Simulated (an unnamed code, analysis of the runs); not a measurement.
# Scatterers in a linear Sb chain, part 3 of 5

Wanted: T(E), conductance and thermopower of the chain with each of a few defects.

unnamed code; DFT LDA, plane waves, PAW; relaxation of a chain's period (the session's first sound run).

So far, channels at the energy nearest the Fermi level, one spin: step 3 (bands of the perfect wire) 3.

### Step 5. The open system, defect one Sb replaced by C

This step: DFT LDA, plane waves, PAW; transmission of a junction in a chain (unnamed code).

The cell is now read as a scatterer between two semi-infinite leads, named by two sites one period apart. The scattering states in its self-consistent potential are matched to the leads' states at each energy. One point across is taken, as for a wire in vacuum.

Input file input.yaml:

```yaml
crystal:
  lattice:
    - [7.5, 0.0, 0.0]
    - [0.0, 7.5, 0.0]
    - [0.0, 0.0, 30.7162781646]
  atoms:
    - { symbol: Sb, position: [0.5, 0.5, 0.0] }
    - { symbol: Sb, position: [0.5, 0.5, 0.086409878] }
    - { symbol: Sb, position: [0.5, 0.5, 0.172819756] }
    - { symbol: Sb, position: [0.5, 0.5, 0.259229634] }
    - { symbol: Sb, position: [0.5, 0.5, 0.3441312272] }
    - { symbol: Sb, position: [0.5, 0.5, 0.4369110671] }
    - { symbol: C, position: [0.5, 0.5, 0.5] }
    - { symbol: Sb, position: [0.5, 0.5, 0.5630889329] }
    - { symbol: Sb, position: [0.5, 0.5, 0.6558687728] }
    - { symbol: Sb, position: [0.5, 0.5, 0.740770366] }
    - { symbol: Sb, position: [0.5, 0.5, 0.827180244] }
    - { symbol: Sb, position: [0.5, 0.5, 0.913590122] }
kpoints:
  mp_grid: { grid: [1, 1, 4] }
scf:
  occupations: { method: fermi_dirac, width: 0.05 }
hamiltonian:
  xc: lda
output:
  transmission:
    e_range: [-2, 2]
    de: 0.035
    kmesh: [1, 1]
    reduced_basis: true
    leads: [[11, 0]]
  dos: { projected: true, e_range: [-4, 3] }
  write_potential: true
  write_density: true
  volumetric_format: npy
  elf: true
```

The run is started by

```bash
$ dft run input.yaml --threads 4 --pin off --max-ram 8192MiB --backend cpu --events-out ev --progress --plain --runs-dir out
```

Numbers of over 12 decimals in the logs are rounded to 6 here.

What it wrote:

```text
[...]
Crystal: 12 atoms, lattice volume = 1727.791 Å³
Basis set: ecut = 420 eV, 33807 PW (Γ)
Bands: 102, of which v1, the nominal top of the filled ones, is band 85 counted from 1 (84 counted from 0)
Symmetry: 16 space group operations
[...]
k-points: 3 of 4
[...]
SCF iter   1: F=—  HF=-69917.002001 eV  |F-HF|=—  |Δ(HF+E_count)|=         —  Δρ=4.41e-3  dr2=5.33e-1  ethr=1.77e-3  ⟨swp⟩=6.7  Hψ=1164  notcnv=0  defer=5
[...]
SCF iter   8: F=-69916.912852 eV  HF=-69916.912852 eV  |F-HF|=6.27e-9  |Δ(HF+E_count)|=   8.53e-8  Δρ=9.40e-7  dr2=2.04e-8  ethr=5.92e-11  ⟨swp⟩=12.3  Hψ=952  notcnv=0
SCF 1 converged in 8 iterations: F = -69916.912852 eV  dr2 = 2.04e-8
[...]
transmission: 39 of 234 steps passed
transmission: 78 of 234 steps passed
[...]
transmission: 234 of 234 steps passed
WARN: The output density's exchange-correlation potential varies sharply where the density is thin. Do not read a vacuum level from v_tot or v_xc, or from such a field of the output density. On a cell that repeats whose density bears no net charge and no dipole along the vacuum's axis use v_es (v_loc + v_h of the components); under efield.dipole_correction with no amplitude use v_es + v_field, which holds any externa [...]
SCF converged after 8 iterations
Free energy (F): -69916.912852 eV
[...]
Internal energy: -69916.855812 eV  (E = F + TS)
E sigma→0 (E₀):  -69916.884332 eV
Entropy (-TS):   -0.057040 eV (-4.753 meV/atom)
Fermi energy:    -2.194221 eV
[...]
--- Band table (eV) ---
  k-point 0: bands = [... 81 lower, -2.6060, -2.5521, -2.5019, -2.5019, -1.7176, -1.6116, -1.6116, -1.4507, ... 13 higher]
  k-point 1: bands = [... 81 lower, -2.7639, -2.7639, -2.3164, -2.3164, -1.8133, -1.8133, -1.4384, -1.2497, ... 13 higher]
  k-point 2: bands = [... 81 lower, -2.8751, -2.8751, -2.0869, -2.0869, -2.0538, -2.0538, -1.1732, -1.0609, ... 13 higher]
--- Transmission ---
  basis      : 497 plane waves across, 39 finite elements along
  points     : 1, standing for a mesh of 1 x 1
[...]
crystal 0  : Sb1, at the sites [11, 0], period 2.6542 Å, over 18.58 Å; its Hamiltonian steps by up to 72.8 meV: too much for a lead, lay more layers or, if its atoms are ordered, name the step of that order
[...]
filled         : 17.0 meV under the level at which it is neutral
    channels       : 3.000000e0 a spin
[...]
junction   : crystal 0 to crystal 0, 0.63 to 28.69 Å
    transmission   : 2.360898e0 a spin
    error estimate : 3.920546e-4 a spin from the reduction of the transverse basis, at the most 8.829155e-4 at -1.615000 eV
    conductance    : 3.2471e14 S/m² at 300 K (3.2467e14 on every other energy)
    error estimate : 0.0 % from the energy spacing and 0.0 % from band edges of the leads and from resonances (wavevectors taken as independent; lower de), 0.0 % from the reduction of the transverse basis, 0.9 % from the steps of its leads' Hamiltonians or their offsets (lay more layers), 0.1 % from the distance to neutral
    resistance     : 6.5980e-4 Ω µm² beyond half of each lead's own
```

It took 37 s on 4 threads of Intel Xeon Platinum 8375C at 2.90GHz (Ice Lake), shared host; peak memory 2.8 GiB; 2.2 min of CPU time.

Numbers from this step:

- energy at zero smearing: -69916.8843 eV
- transmission at the energy nearest the Fermi level, one spin: 2.361
- step of the lead's Hamiltonian: 72.8 meV
- conductance of the junction: 2.357 G₀

Table of transmission, one spin by energy, zero at the Fermi level:

energy (eV), transmission, one spin and a bar from the least value:
```
   -2.000       0.62 
   -1.790       0.78 ###
   -1.615       0.83 ####
   -1.405       0.91 #####
   -1.195       0.96 ######
   -0.985       1.05 #######
   -0.810       1.24 ###########
   -0.600       1.64 ##################
   -0.390       2.09 #########################
   -0.215       2.31 #############################
   -0.040       2.36 ##############################
   -0.005       2.36 ##############################
    0.205       2.29 #############################
    0.415       2.13 ##########################
    0.590       1.98 #######################
    0.800       1.83 #####################
    1.010       1.75 ####################
    1.185       1.73 ###################
    1.395       1.70 ###################
    1.605       1.61 #################
    1.815       1.39 #############
```

Table of open channels of the lead, one spin by energy, zero at the Fermi level:

energy (eV), open channels of the lead, one spin and a bar from the least value:
```
    -2.00       1.00 
    -1.90       1.00 
    -1.79       3.00 ##############################
    -1.69       3.00 ##############################
    -1.58       3.00 ##############################
    -1.48       3.00 ##############################
    -1.37       3.00 ##############################
    -1.23       3.00 ##############################
    -1.12       3.00 ##############################
    -1.02       3.00 ##############################
    -0.92       3.00 ##############################
    -0.81       3.00 ##############################
    -0.70       3.00 ##############################
    -0.60       3.00 ##############################
    -0.49       3.00 ##############################
    -0.39       3.00 ##############################
    -0.28       3.00 ##############################
    -0.18       3.00 ##############################
    -0.07       3.00 ##############################
    -0.01       3.00 ##############################
     0.07       3.00 ##############################
     0.17       3.00 ##############################
     0.28       3.00 ##############################
     0.38       3.00 ##############################
     0.48       3.00 ##############################
     0.59       3.00 ##############################
     0.69       3.00 ##############################
     0.80       3.00 ##############################
     0.91       3.00 ##############################
     1.01       3.00 ##############################
     1.11       3.00 ##############################
     1.22       3.00 ##############################
     1.36       3.00 ##############################
     1.47       3.00 ##############################
     1.57       3.00 ##############################
     1.68       3.00 ##############################
     1.78       3.00 ##############################
     1.89       3.00 ##############################
     1.99       3.00 ##############################
```

Projected DOS an atom over height of the atomic layer and energy from the Fermi level. Layers: Sb Sb Sb Sb Sb Sb C Sb Sb Sb Sb Sb (hydrogen named only where alone); broadened by a Gaussian of 0.15 eV, since few k-points sample the long cell.

Values in states/eV, 22 rows by 12 columns, each cell a mean:
```
0.27 0.49 0.92 0.99 0.59 0.34 0.33 0.34 0.59 0.99 0.92 0.49
0.90 0.62 0.39 0.78 0.87 0.48 0.26 0.48 0.87 0.78 0.39 0.62
1.30 0.93 0.54 1.10 1.22 0.64 0.46 0.64 1.22 1.10 0.54 0.93
0.62 0.86 0.70 0.61 0.92 0.70 0.30 0.70 0.92 0.61 0.70 0.86
0.41 0.98 0.79 0.51 0.97 0.78 0.26 0.78 0.97 0.51 0.79 0.98
0.55 0.76 0.67 0.60 0.71 0.95 0.20 0.95 0.71 0.60 0.67 0.76
0.66 0.73 0.62 0.77 0.55 1.32 0.15 1.32 0.55 0.77 0.62 0.73
1.18 0.61 1.11 0.68 1.04 1.10 0.31 1.10 1.04 0.68 1.11 0.61
1.51 0.61 1.47 0.62 1.43 1.00 0.36 1.00 1.43 0.62 1.47 0.61
0.59 1.39 1.00 0.66 1.54 0.59 0.29 0.59 1.54 0.66 1.00 1.39
0.83 1.42 0.71 0.95 1.57 0.42 0.22 0.42 1.57 0.95 0.71 1.42
1.90 1.16 0.78 2.06 1.56 0.30 0.27 0.30 1.56 2.06 0.78 1.16
1.81 2.02 2.53 2.72 1.31 0.34 0.42 0.34 1.31 2.72 2.53 2.02
1.65 1.79 1.84 1.48 0.70 0.72 1.22 0.72 0.70 1.48 1.84 1.79
0.36 0.39 0.41 0.40 0.50 2.20 4.19 2.20 0.50 0.40 0.41 0.39
0.08 0.10 0.14 0.16 0.26 1.14 2.19 1.14 0.26 0.16 0.14 0.10
0.09 0.08 0.07 0.06 0.07 0.14 0.21 0.14 0.07 0.06 0.07 0.08
0.22 0.20 0.16 0.14 0.14 0.21 0.22 0.21 0.14 0.14 0.16 0.20
0.26 0.25 0.21 0.17 0.17 0.20 0.20 0.20 0.17 0.17 0.21 0.25
0.22 0.21 0.18 0.14 0.13 0.13 0.11 0.13 0.13 0.14 0.18 0.21
0.10 0.10 0.10 0.09 0.10 0.11 0.11 0.11 0.10 0.09 0.10 0.10
0.11 0.12 0.14 0.16 0.21 0.23 0.25 0.23 0.21 0.16 0.14 0.12
```
Columns: height of the atomic layer (Å) from 0 to 28.1 (not evenly spaced); rows upwards: energy from the Fermi level (eV) from -3.98 to 1.47.

Electrostatic potential energy in the ca plane at fractional y = 0.500, with atoms of Sb and C within 0.2 Å of it. With pseudopotentials it is smooth inside the atoms' cores, unlike the true potential.

Ten even steps from '0' (-30 eV) to '9' (3 eV), each cell a mean:
```
99999999999999999999999999999999999999999999
99999999999999999999999999999999999999999999
99999999999999999999999999999999999999999999
99999999999999999999999999999999999999999999
99999999999999999999999999999999999999999999
99999999999999999999999999999999999999999999
99876789987678899876789999998767899887678998
88531257863124788631247877875213688742136875
66200015630001477200015411451000267510003651
55100004510000375100003100030000057300001540
65100004620000376100004200240000167400001540
77410036741002687410026744663001478620014763
88754578876456898754578999987545789865457887
99988899998888999988889999998888999988889999
99999999999999999999999999999999999999999999
99999999999999999999999999999999999999999999
99999999999999999999999999999999999999999999
99999999999999999999999999999999999999999999
99999999999999999999999999999999999999999999
99999999999999999999999999999999999999999999
```
Columns run along c (16.0 Å, from fractional 0.21 to 0.73 of the cell; values clipped at the 3rd and 97th percentile), rows up along a (7.5 Å). Atoms in or near the plane, at fractional coordinates: Sb at (0.26, 0.50), Sb at (0.34, 0.50), Sb at (0.44, 0.50), C at (0.50, 0.50), Sb at (0.56, 0.50), Sb at (0.66, 0.50).

Valence density in the ca plane at fractional y = 0.500, with atoms of Sb and C within 0.2 Å of it. It is the smooth field of the valence electrons, not physical close to the nuclei.

Ten steps, logarithmic in the rise over the least value, from '0' (0 e/Å³) to '9' (19 e/Å³), each cell a mean:
```
00000000000000000000000000000000000000000000
00000000000000000000000000000000000000000000
00000000000000000000000000000000000000000000
00000000000000000000000000000000000000000000
00000000000000000000000000000000000000000000
00000000000000000000000000000000000000000000
11111111111111100111111111111111100111111111
11234321123432111234322222222343211123432112
22367642235774212367643344334676321247753224
22489853247996322489953455435998422369974235
22479853236985322479853444435897422258963224
22345532224553211245532333323554311235542223
11122211112222111122211111111222111122221111
00011100001111000011100000000111000011110000
00000000000000000000000000000000000000000000
00000000000000000000000000000000000000000000
00000000000000000000000000000000000000000000
00000000000000000000000000000000000000000000
00000000000000000000000000000000000000000000
00000000000000000000000000000000000000000000
```
Columns run along c (16.0 Å, from fractional 0.21 to 0.73 of the cell), rows up along a (7.5 Å). Atoms in or near the plane, at fractional coordinates: Sb at (0.26, 0.50), Sb at (0.34, 0.50), Sb at (0.44, 0.50), C at (0.50, 0.50), Sb at (0.56, 0.50), Sb at (0.66, 0.50).

ELF in the ca plane at fractional y = 0.500, with atoms of Sb and C within 0.2 Å of it. It is the smooth field of the valence electrons, not physical close to the nuclei.

Values, 11 rows by 16 columns, each cell a mean:
```
0.00 0.01 0.01 0.01 0.01 0.00 0.01 0.01 0.00 0.00 0.01 0.01 0.00 0.01 0.01 0.01
0.07 0.13 0.10 0.11 0.17 0.06 0.12 0.13 0.03 0.02 0.11 0.15 0.05 0.16 0.13 0.09
0.26 0.47 0.36 0.36 0.54 0.22 0.43 0.44 0.17 0.16 0.37 0.49 0.19 0.50 0.41 0.32
0.47 0.55 0.54 0.51 0.60 0.39 0.58 0.50 0.48 0.50 0.48 0.60 0.37 0.60 0.53 0.51
0.46 0.21 0.40 0.36 0.23 0.39 0.36 0.22 0.66 0.70 0.27 0.30 0.40 0.27 0.30 0.45
0.41 0.04 0.30 0.26 0.05 0.36 0.24 0.07 0.59 0.54 0.15 0.15 0.38 0.12 0.17 0.38
0.48 0.32 0.45 0.41 0.34 0.40 0.44 0.31 0.65 0.70 0.34 0.40 0.41 0.37 0.38 0.48
0.42 0.59 0.52 0.50 0.65 0.35 0.58 0.54 0.38 0.39 0.49 0.63 0.32 0.63 0.55 0.48
0.19 0.37 0.28 0.28 0.44 0.16 0.33 0.35 0.11 0.10 0.29 0.39 0.14 0.40 0.33 0.24
0.04 0.07 0.06 0.06 0.10 0.03 0.07 0.07 0.01 0.01 0.06 0.08 0.03 0.09 0.07 0.05
0.00 0.00 0.00 0.00 0.00 0.00 0.00 0.00 0.00 0.00 0.00 0.00 0.00 0.00 0.00 0.00
```
Columns run along c (16.0 Å, from fractional 0.21 to 0.73 of the cell), rows up along a (7.5 Å). Atoms in or near the plane, at fractional coordinates: Sb at (0.26, 0.50), Sb at (0.34, 0.50), Sb at (0.44, 0.50), C at (0.50, 0.50), Sb at (0.56, 0.50), Sb at (0.66, 0.50).

By hand: the program gives 3.2471 × 10^14 S/m² over the cell's cross-section of 56.25 Å² = 5.625 × 10^-19 m², so one cell conducts 1.826 × 10^-4 S. Divided by G0 = 2e²/h = 7.748 × 10^-5 S this is 2.36 G0, a resistance of 5.47 kΩ.

The conductance is 2.36 G₀, with 3 channels a spin open in the lead. The lead's Hamiltonian steps by 72.8 meV, which the program calls too much for a lead.

### Step 6. Conductance and thermopower from T(E)

This step: Landauer integrals over the computed T(E), interpolated linearly between its energies (analysis of the runs above).

Conductance and thermopower are moments of T(E) over the thermal window; sliding the window along E stands for a gate that leaves T(E) rigid.

This step gave:

| Quantity | Value |
| --- | --- |
| conductance at 300 K, interpolated from T(E) | 2.357 G₀ |
| thermopower at 300 K | 0.3222 μV/K |
| Lorenz number over L0 | 0.9952 |

T(E) held rigid; rough near sharp steps of T(E). The conductance at 300 K by shift of the leads' level:

shift of the leads' level (eV), conductance at 300 K (G₀) and a bar from the least value:
```
    -1.65       0.82 
    -1.55       0.85 #
    -1.40       0.91 ##
    -1.30       0.94 ##
    -1.20       0.96 ###
    -1.10       0.99 ###
    -0.95       1.08 #####
    -0.85       1.19 #######
    -0.75       1.34 ##########
    -0.65       1.53 ##############
    -0.50       1.86 ####################
    -0.40       2.07 ########################
    -0.30       2.22 ###########################
    -0.15       2.34 ##############################
    -0.05       2.36 ##############################
     0.05       2.35 ##############################
     0.15       2.31 #############################
     0.30       2.22 ###########################
     0.40       2.14 ##########################
     0.50       2.06 ########################
     0.65       1.93 ######################
     0.75       1.87 ####################
     0.85       1.81 ###################
     0.95       1.77 ###################
     1.10       1.74 ##################
     1.20       1.72 ##################
     1.30       1.71 #################
     1.40       1.70 #################
     1.55       1.64 ################
     1.65       1.57 ###############
```

T(E) held rigid; rough near sharp steps of T(E). Thermopower at 300 K against shift of the leads' level:

```csv
shift of the leads' level (eV),thermopower at 300 K (μV/K)
-1.65,-2.85
-1.55,-3.38
-1.45,-3.00
-1.40,-2.58
-1.30,-1.89
-1.20,-1.97
-1.10,-2.98
-1.05,-3.78
-0.95,-5.76
-0.85,-7.86
-0.75,-9.51
-0.65,-10.1
-0.60,-9.90
-0.50,-8.51
-0.40,-6.32
-0.30,-4.02
-0.20,-2.10
-0.15,-1.34
-0.05,-0.150
0.05,0.740
0.15,1.48
0.20,1.81
0.30,2.39
0.40,2.83
0.50,3.04
0.60,2.98
0.65,2.86
0.75,2.45
0.85,1.90
0.95,1.33
1.05,0.842
1.10,0.662
1.20,0.479
1.30,0.581
1.40,1.01
1.45,1.37
1.55,2.39
1.65,3.92
```

The two levels move by half the bias each and T(E) is held rigid. Table of current from the zero-bias T(E) by bias:

```csv
bias (V),current from the zero-bias T(E) (μA)
0.000,0
0.100,18.3
0.200,36.5
0.300,54.5
0.400,72.4
0.500,90.1
0.600,107
0.700,124
0.800,141
0.900,157
1.000,173
1.100,187
1.200,202
1.300,215
1.400,229
1.500,241
1.600,253
1.700,265
1.800,277
1.900,288
2.000,299
```

By hand, Mott's formula: S = −(π²k²T/3e) d ln T/dE, and π²k²T/3e = 7.33 μV/K × eV at 300 K. The computed T is 2.36 at -0.075 eV and 2.35 at +0.065 eV, so d ln T/dE ≈ -0.0406 per eV and S ≈ 0.297 μV/K, against 0.322 from the integrals.

The thermopower is 0.322 μV/K. The Lorenz ratio is 1.00, where the Wiedemann-Franz law gives 1. Moving the level by up to 0.1 eV either way gives -0.70 to 1.1 μV/K.

(Continued in part 4 of 5.)

[Logs are printed without paths, hosts, clocks, repeated set-up lines and the standing remarks that a program may print on its own settings, such as how far it seeks lower states.]

[Hosts, paths, dates, database ids (printed as entryN), source tags and the programs' standing remarks are cut or masked in the printed files.]
